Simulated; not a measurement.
# Random zinc-blende (Al, Ga, In)P solid solution (64 atoms): where an added charge goes, part 2 of 4

Aim: add and remove one electron in random zinc-blende (Al, Ga, In)P solid solution (64 atoms), with atoms held and relaxed, and read trapping energy and localisation.

Kohn-Sham DFT, LDA, PAW (set soft_1), plane waves.

The cell: 14 Ga, 32 P, 8 In and 10 Al. Sampling is at Γ alone, for a cell whose shortest periodic width is 11 Å.

So far. Step 2 (Single point at the start): The r.m.s. force at the start is 0.61 eV/Å. Step 3 (Relaxation): The relaxation converged after 4 steps, 2.89 eV below its start, with a largest force component of 0.0067 eV/Å.

## 4. Single point at the relaxed geometry

One more single point at the end of the walk gives the fuller output and checks the residual forces.

input.yaml reads:

```yaml
crystal:
  lattice:
    - [11.13, 0.0, 0.0]
    - [0.0, 11.13, 0.0]
    - [0.0, 0.0, 11.13]
  atoms:
    - { symbol: Ga, position: [0.9927, 0.99723, 0.00059] }
    - { symbol: P, position: [0.12201, 0.11031, 0.12512] }
    - { symbol: In, position: [0.99567, 0.24961, 0.25046] }
    - { symbol: P, position: [0.12427, 0.38686, 0.37594] }
    - { symbol: Al, position: [0.24968, 0.99812, 0.25096] }
    - { symbol: P, position: [0.38181, 0.11918, 0.36727] }
    [... 52 atom lines left out ...]
    - { symbol: Al, position: [0.50354, 0.74911, 0.75016] }
    - { symbol: P, position: [0.62711, 0.8748, 0.87588] }
    - { symbol: Al, position: [0.74971, 0.49787, 0.75175] }
    - { symbol: P, position: [0.87331, 0.62626, 0.87307] }
    - { symbol: In, position: [0.75137, 0.74951, 0.50205] }
    - { symbol: P, position: [0.87913, 0.88156, 0.63296] }
kpoints:
  mp_grid: { grid: [1, 1, 1] }
hamiltonian:
  xc: lda
  pseudopotentials: { kind: paw, paw: { folder: soft_1 }, xc_functional: pbe }
scf:
  occupations: { method: fermi_dirac, width: 0.05 }
output:
  forces: true
  stress: true
  populations: intrinsic
  dos:
    method: { smearing: { sigma: 0.1 } }
    de: 0.1
    projected: { site_lists: { Al: [Al], Ga: [Ga], In: [In], P: [P] } }
  eigenvalues: true
  write_density: true
  write_potential: true
  volumetric_format: npy
  elf: true
```

Started as:

```bash
dft run input.yaml --threads 4 --pin off --max-ram 8192MiB --backend cpu --events-out ev --progress --plain --runs-dir out
```

Numbers of over 12 decimals in the logs are rounded to 6 here.

The program printed:

```text
[...]
Crystal: 64 atoms, lattice volume = 1378.750 Å³
Basis set: ecut = 420 eV, 26961 PW (Γ)
Bands: 302, of which v1, the nominal top of the filled ones, is band 238 counted from 1 (237 counted from 0)
Symmetry: 1 space group operations
[...]
k-points: 1
[...]
SCF iter   1: F=—  HF=-123945.627956 eV  |F-HF|=—  |Δ(HF+E_count)|=         —  Δρ=4.29e-2  dr2=2.81e1  ethr=3.10e-3  ⟨swp⟩=9.0  Hψ=1507  notcnv=0  defer=5
[...]
SCF iter  11: F=-123936.443661 eV  HF=-123936.443661 eV  |F-HF|=3.26e-9  |Δ(HF+E_count)|=   7.70e-8  Δρ=6.27e-7  dr2=7.79e-9  ethr=2.10e-11  ⟨swp⟩=10.0  Hψ=1905  notcnv=0
SCF 1 converged in 11 iterations: F = -123936.443661 eV  dr2 = 7.79e-9
[...]
SCF converged after 11 iterations
Free energy (F): -123936.443661 eV
[...]
Internal energy: -123936.443655 eV  (E = F + TS)
E sigma→0 (E₀):  -123936.443658 eV
Entropy (-TS):   -0.000006 eV (-0.000 meV/atom)
Fermi energy:    6.973155 eV
[...]
--- Forces (eV/Å), atoms counted from 1 ---
  atom   1  Ga     0.00053489     0.00025623    -0.00007946
  atom   2  P     -0.00001122     0.00009920    -0.00156825
  atom   3  In     0.00349938    -0.00094775    -0.00219658
  atom   4  P     -0.00322563    -0.00067502     0.00325736
  atom   5  Al     0.00190092    -0.00006817     0.00152272
  atom   6  P     -0.00059360    -0.00071345    -0.00104393
  atom   7  In     0.00090445    -0.00188339    -0.00123109
  atom   8  P     -0.00161180    -0.00021127     0.00117106
  atom   9  Ga     0.00034788     0.00043744     0.00316956
  atom  10  P     -0.00132291    -0.00068809     0.00040635
  atom  11  Ga     0.00410065     0.00144753     0.00014740
  atom  12  P     -0.00206027    -0.00098368    -0.00032760
  atom  13  In    -0.00012427     0.00076320     0.00075969
  atom  14  P      0.00162935    -0.00004269     0.00216211
[...]
atom  63  In     0.00091839    -0.00297914     0.00155134
  atom  64  P     -0.00504958    -0.00110467    -0.00261334
  max |Σ_I F_I| component: 5.52e-5 eV/Å
--- Stress (GPa, compression-positive) ---
       -1.943908       0.043486       0.005973
        0.043486      -2.024344      -0.036014
        0.005973      -0.036014      -2.040789
  P = ⅓ Tr σ = -2.0030 GPa (-20.030 kbar)
--- Band table (eV) ---
[...]
--- intrinsic populations: 64 sites ---
  site symbol       q [e]
     0     Ga     12.9278
     1      P      5.2444
     2     In     12.7484
[...]
63      P      5.1926
  spilling = -0.000000 (of n_electrons = 476.000000)
```

Elapsed: 6.9 s, on 4 threads of AMD EPYC 9R45 (Zen 5), shared host; peak memory 1.6 GiB.

The run gave:

- free energy: -123936.4437 eV
- free energy per atom: -1936.5069 eV/atom
- SCF cycles: 11
- pressure: -2.003 GPa
- r.m.s. force component: 0.00187 eV/Å
- longest force: 0.00646 eV/Å
- Fermi energy: 6.973 eV
- gap (highest filled to lowest empty level): 1.386 eV

Intrinsic-atomic-orbital charges by element:

```csv
element,coordination,atoms,mean charge (e),spread,least,most
Al,all,10,0.390,0.0039,0.382,0.395
Ga,all,14,0.068,0.0066,0.0529,0.0754
In,all,8,0.250,0.0067,0.240,0.259
P,all,32,-0.214,0.071,-0.390,-0.0615
```

Charge against the make-up of the first shell:

```csv
Ga neighbours of P,atoms,mean charge (e)
0,2,-0.36
1,12,-0.263
2,12,-0.193
3,4,-0.136
4,2,-0.062
```

Density of states as counts of states in windows of 1 eV (from the Fermi level), total and the larger projections:

```csv
from (eV),to (eV),total,P p,Ga p,Al p,P s,In p,Ga s
-10,-9,15.2,0.0,2.1,1.4,10.1,1.1,0.0
-9,-8,0.0,0.0,0.0,0.0,0.0,0.0,0.0
-8,-7,7.3,3.4,0.2,0.2,0.1,0.1,2.8
-7,-6,19.1,9.2,0.7,0.5,0.5,0.3,3.7
-6,-5,23.6,11.2,1.3,0.9,2.6,0.5,2.1
-5,-4,17.0,10.0,1.9,1.1,1.5,0.5,0.9
-4,-3,53.9,32.9,7.5,5.2,1.2,4.0,0.7
-3,-2,24.3,17.5,3.2,2.1,0.0,1.2,0.0
-2,-1,40.9,31.3,3.7,2.3,0.0,3.0,0.0
-1,0,6.0,5.3,0.2,0.1,0.0,0.3,0.0
0,1,11.9,0.8,1.8,1.7,3.1,0.9,1.6
1,2,22.1,3.9,2.8,2.2,2.5,1.8,2.8
2,3,32.4,6.8,4.4,3.5,4.0,2.7,2.2
3,4,33.6,8.3,6.8,5.2,0.6,4.6,0.7
```

Between -16 and -10 eV lie 269 more states.

The levels nearest the highest filled one (over half full), pooled over k-points and spins:

```csv
level less the highest filled one (eV),occupation
-0.864,2
-0.765,2
-0.690,2
-0.0468,2
-0.0272,2
0,2
1.39,0
1.40,0
1.44,0
1.47,0
1.57,0
1.61,0
```

Electrostatic potential energy in the ac plane at fractional y = 0.001, with atoms of Ga and Al and In within 0.2 Å of it. With pseudopotentials it is smooth inside the atoms' cores, unlike the true potential.

Ten even steps from '_' (-11 eV) to '@' (23 eV), each cell a mean:
```
@@++::++++************++++::++@@@@++::++++**********++++::==@@
--::==++++************++++==::----::==++++**********++++==----
==++++++++++++++++++++++++++++====++++++++++++++++++++++++++==
****++++++++--::::--++++++++********++++++==------==++++++****
******++++::________::++++************++==..__..__..==++******
******++==____________==++************++--__==@@++__--++******
******++==..________..==++************++==__::++::__==++******
******++++--..____..--++++**********++++++--......--++++++****
++++++++++++========++++++++++++++++++++++++++==++++++++++++++
--==++++++++++++++++++++++++==----==++++++++********++++++==--
**----++++************++++--__..__..--++++************++==::++
@@%%::==++************++==..::%%**__::++**************++::++@@
@@**::==++************++==....++==__::++++**********++++--==%%
--::==++++************++++==::....::==++++**********++++==----
==++++++++++++++++++++++++++++====++++++++++++++++++++++++++++
******++++++==----==++++++++++****++++++++====--====++++++****
******++++--......__--++++************++==::==++==::==++******
******++++....####....==++************++----@@@@@@----++******
******++++::__====__::++++************++==::%%@@%%--==++******
****++++++==::....::==++++++**********++++--::------++++******
++++++++++++++====++++++++++++++++++++++++++======++++++++++++
--==++++++++++****++++++++++==----==++++++++********++++++==--
++----++++************++++----++++----++++**********++++----++
@@##::==++************++==::##@@@@##::==++**********++++::**@@
```
Columns run along a (11.1 Å; values clipped at the 3rd and 97th percentile), rows up along c (11.1 Å). Atoms in or near the plane, at fractional coordinates: Ga at (0.99, 0.00), Al at (0.25, 0.25), Ga at (0.00, 0.50), In at (0.25, 0.75), Ga at (0.51, 0.00), Ga at (0.75, 0.25), Al at (0.50, 0.50), Al at (0.75, 0.75).

Valence density in the ac plane at fractional y = 0.001, with atoms of Ga and Al and In within 0.2 Å of it. It is the smooth field of the valence electrons, not physical close to the nuclei.

Ten steps, logarithmic in the rise over the least value, from '_' (0 e/Å³) to '@' (30 e/Å³), each cell a mean:
```
%%==..____________________..==%%%%==..__________________..==##
::....____________________....::::....__________________....::
______________________________________________________________
__________............____________________..______..__________
__________..--++++--....__________________..______..__________
________..::++####++::..______________________________________
________..::++****++::..__________________________....________
__________..::--==::..__________________......__......________
____________........________________________________....______
......____________________________....__________________......
++--....__________________..______....__________________..::==
@@**::..________________________________________________..==@@
%%++::..__________________..________..__________________..--##
::::..____________________....__........______________......::
________________________....______........____________....____
__________________......______________................________
__________..______......________________....--++--::..________
____________________..__________________..--##@@%%--..________
__________..________..__________________..::**%%##::..________
________........__......________________....::--::....________
______........______......____________________..______________
..........____________................__________________......
++--....________________....::++++::..__________________..::++
@@++::..________________..::++@@@@++::__________________..++@@
```
Columns run along a (11.1 Å), rows up along c (11.1 Å). Atoms in or near the plane, at fractional coordinates: Ga at (0.99, 0.00), Al at (0.25, 0.25), Ga at (0.00, 0.50), In at (0.25, 0.75), Ga at (0.51, 0.00), Ga at (0.75, 0.25), Al at (0.50, 0.50), Al at (0.75, 0.75).

The highest filled and lowest empty levels differ by 1.39 eV at Γ alone; the mesh holds the band edges only if they fold onto it, so the gap at this level can be narrower or closed, while local or semilocal functionals tend to narrow gaps against experiment. Mean intrinsic-atomic-orbital charges: Al +0.39, Ga +0.07, In +0.25, P -0.21 e. Charges this small depend on the projection, at times even in sign. The charge on P changes by +0.070 e for each Ga neighbour that takes the place of another kind, on average.

## 5. An extra electron, atoms held

The electron count changes by one with the atoms held: a vertical process, on a uniform background, with spin and a narrow Fermi–Dirac smearing. Its energy against the neutral cell hangs on the program's zero of potential.

input.yaml reads:

```yaml
crystal:
  lattice:
    - [11.13, 0.0, 0.0]
    - [0.0, 11.13, 0.0]
    - [0.0, 0.0, 11.13]
  atoms:
    [... the 64 atom lines of step 4 ...]
total_charge: -1
kpoints:
  mp_grid: { grid: [1, 1, 1] }
hamiltonian:
  xc: lda
  pseudopotentials: { kind: paw, paw: { folder: soft_1 }, xc_functional: pbe }
scf:
  occupations: { method: fermi_dirac, width: 0.01 }
  lower_state_search: "off"
output:
  forces: true
  stress: true
  populations: true
  dos:
    method: { smearing: { sigma: 0.15 } }
    de: 0.1
    projected: { site_lists: { Al: [Al], Ga: [Ga], In: [In], P: [P] } }
  eigenvalues: true
  write_density: true
  write_potential: true
  volumetric_format: npy
magnetization:
  spin_polarized: true
  initial_magnetization: 1
```

The program printed:

```text
[...]
Crystal: 64 atoms, lattice volume = 1378.750 Å³
Basis set: ecut = 420 eV, 26961 PW (Γ)
Bands: 303, of which v1, the nominal top of the filled ones, is band 239 counted from 1 (238 counted from 0)
Symmetry: 1 space group operations
[...]
k-points: 1
[...]
Starting moments: Σ|m| = 1 μB on 64 of 64 sites
[...]
SCF iter   1: F=—  HF=-123942.399965 eV  |F-HF|=—  |Δ(HF+E_count)|=         —  Δρ=2.28e-2 (↑2.26e-2 ↓2.28e-2)  dr2=4.19e1  dr2_m=1.69e-2  M=1.000 μB ∫|m|=1.060 μB  β_m=1.00  ethr=3.10e-3  ⟨swp⟩=9.0  Hψ=2916  notcnv=0  defer=50
[...]
spin=Collinear: Resta preconditioning applied to the charge; magnetization (m = ρ↑ − ρ↓) channel mixes plain (no charge-response kernel on spin).
SCF iter   2: F=—  HF=-123933.809914 eV  |F-HF|=—  |Δ(HF+E_count)|=         —  Δρ=1.58e-2 (↑1.58e-2 ↓1.58e-2)  dr2=1.75e1  dr2_m=5.28e-4  M=0.660 μB ∫|m|=0.738 μB  β_m=0.30  ethr=3.10e-3  ⟨swp⟩=3.0  Hψ=1195  notcnv=0  defer=109
[...]
SCF iter  18: F=—  HF=-123928.790192 eV  |F-HF|=—  |Δ(HF+E_count)|=   1.24e-5  Δρ=2.51e-5 (↑2.51e-5 ↓1.90e-5)  dr2=3.69e-6  dr2_m=6.02e-6  M=0.737 μB ∫|m|=0.762 μB  β_m=0.30  ethr=1.31e-10  ⟨swp⟩=2.5  Hψ=913  notcnv=0  defer=109
[...]
spin-set hold released at iteration 18 (site moments' squared step at or under half its running peak, from the soft ceiling on): the magnetisation degrees of freedom join the quasi-Newton model from the next iteration; the mixer history was flushed
SCF iter  19: F=—  HF=-123928.790203 eV  |F-HF|=—  |Δ(HF+E_count)|=   1.06e-5  Δρ=2.25e-5 (↑2.25e-5 ↓1.68e-5)  dr2=3.37e-6  dr2_m=4.75e-6  M=0.743 μB ∫|m|=0.768 μB  β_m=0.65  ethr=1.31e-10  ⟨swp⟩=2.0  Hψ=761  notcnv=0  defer=109
[...]
SCF iter  25: F=-123928.790240 eV  HF=-123928.790240 eV  |F-HF|=7.57e-10  |Δ(HF+E_count)|=   4.71e-9  Δρ=2.53e-7 (↑2.53e-7 ↓1.03e-7)  dr2=2.36e-9  dr2_m=3.15e-10  M=0.789 μB ∫|m|=0.818 μB  ethr=1.16e-12  ⟨swp⟩=6.0  Hψ=3209  notcnv=0
SCF 1 converged in 25 iterations: F = -123928.790240 eV  dr2 = 2.36e-9
[...]
SCF converged after 25 iterations
Magnetization: 0.7890 μB (238.8945 up, 238.1055 down)
Absolute magnetization: 0.8101 μB (∫|ρ↑−ρ↓|, with the PAW one-centre terms)
[...]
Per-site moments (μB) at R_I (Å): [(0.00193376, 0.970074), (0.000599878, 0.970911), (0.00104991, 1.037598), (0.000995401, 0.963211), (0.00381512, 0.967440), [...]
Free energy (F): -123928.790240 eV
[...]
Internal energy: -123928.771571 eV  (E = F + TS)
E sigma→0 (E₀):  -123928.780906 eV
Entropy (-TS):   -0.018669 eV (-0.292 meV/atom)
Fermi energy:    7.659305 eV
[...]
--- Forces (eV/Å), atoms counted from 1 ---
  atom   1  Ga    -0.03658214     0.02602929    -0.01613840
  atom   2  P      0.02253894     0.00102656    -0.02426759
  atom   3  In    -0.01148689    -0.03291784     0.01568217
  atom   4  P     -0.01531046     0.02577459     0.01205315
  atom   5  Al     0.03355440    -0.00276059     0.05904140
  atom   6  P      0.00338899    -0.03008819    -0.04355128
  atom   7  In     0.04213511     0.00362918    -0.01929421
  atom   8  P     -0.00685040    -0.02956180    -0.00587314
  atom   9  Ga     0.02719830     0.01755755    -0.02493419
  atom  10  P     -0.04215725     0.01459466     0.04108622
  atom  11  Ga     0.01197154    -0.02246379    -0.00350141
  atom  12  P     -0.01052599    -0.00874836     0.00734673
  atom  13  In     0.00504374     0.02711997    -0.01106102
  atom  14  P     -0.02779210     0.02854064     0.01897619
[...]
atom  63  In    -0.00438974    -0.04838119     0.00735418
  atom  64  P     -0.02929738     0.03565898     0.04124213
  max |Σ_I F_I| component: 5.52e-5 eV/Å
--- Stress (GPa, compression-positive) ---
       -2.002745      -0.008074       0.029104
       -0.008074      -2.124104       0.048589
        0.029104       0.048589      -2.326171
  P = ⅓ Tr σ = -2.1510 GPa (-21.510 kbar)
--- Band table (eV) ---
[...]
--- Löwdin populations: 64 sites ---
  site symbol       q [e]    m [muB]
     0     Ga     12.9161     0.0120
     1      P      5.2334     0.0021
     2     In     12.7254     0.0071
[...]
63      P      5.1819     0.0032
  spilling = 0.003380 (of n_electrons = 477.000000)
```

It took 20 s on 4 threads; peak memory 2.4 GiB.

An extra electron, atoms held: the energy stands 7.65 eV above that of the reference, with a moment of 0.79 μB.

The levels nearest the highest filled one (over half full), pooled over k-points and spins:

```csv
level less the highest filled one (eV),occupation
-1.41,1
-1.39,1
-1.38,1
0,0.542
0.0089,0.327
0.0293,0.06
0.033,0.042
0.0385,0.025
```

Spin density in the ac plane at fractional y = 0.001, with atoms of Ga and Al and In within 0.2 Å of it.

Ten even steps from '0' (-6.76 × 1e-3 e/Å³) to '9' (3.73 × 1e-3 e/Å³), each cell a mean:
```
7666666666666775687766666777666
6777766666666778877666667777666
6777766666666677766666677777666
6666666666666666666677777776666
6666666666666666666677777766666
6666666766666666666666666666666
6666666676666666666666666776666
6666666676666666666666667777766
6666667776667777776666667787766
6666666666667788776666667777666
7777666666667777766666666666667
0798766666666766666666666666674
4997766666666666666666666666786
9987666677776666677776666666789
8776666777776666777776666666677
6666667788776666677776666666666
6666667777766666666666666666666
6666666666666666666666656776666
6666666666666666666666657876666
6666666667777766666667788776666
6666666667777766666667777766666
7666666666777666666666776666677
6666666666666667677766666666666
7666666666666674377766666666667
```
Columns run along a (11.1 Å), rows up along c (11.1 Å). Atoms in or near the plane, at fractional coordinates: Ga at (0.99, 0.00), Al at (0.25, 0.25), Ga at (0.00, 0.50), In at (0.25, 0.75), Ga at (0.51, 0.00), Ga at (0.75, 0.25), Al at (0.50, 0.50), Al at (0.75, 0.75).

(Part 2 of 4 ends here.)

[Logs are printed without paths, hosts, clocks, repeated set-up lines and the standing remarks that a program may print on its own settings, such as how far it seeks lower states.]

[Hosts, paths, dates, database ids (printed as entryN), source tags and the programs' standing remarks are cut or masked in the printed files.]
